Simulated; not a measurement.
Computed results, one entry a study.

### Rh wire along [110], 17 atoms a period: bands along the axis

The cell holds 17 atoms: 17 Rh. Its edges and angles: a = 14.460 Å, b = 14.925 Å, c = 2.639 Å, α = 90.0°, β = 90.0°, γ = 90.0°. Vacuum lies along a and b. The structure's axis is c.

| Quantity | Value |
| --- | --- |
| method | DFT PBE, plane waves, PAW; relaxation of a wire's period; PAW set soft_1 (and 1 further level or step) |
| program | unnamed code |
| settings of one run | cutoff 420 eV, 1×1×30 k-mesh, Fermi-Dirac occupations, smearing width 0.05 eV, PAW set soft 1 |
| cost | 2 runs, 7.1 min in all on 4 threads of Arm Neoverse V1, shared host (the runs of this entry) |
| notes | Values taken over the cell’s volume include its vacuum. |
| cell length, PBE | 2.639 Å |
| ballistic conductance by band crossings, a lower bound, PBE | 19 G₀ |

Under PBE the cell's length is 2.64 Å, and the bands cross the Fermi level 19 times between Γ and Z, which gives a perfect wire at least 19 G₀ (opposite crossings within one step of the path cancel in such a count). No spin was allowed, though thin wires with open d shells can turn magnetic.

[Hosts, paths, dates, database ids (printed as entryN), source tags and the programs' standing remarks are cut or masked in the printed files.]
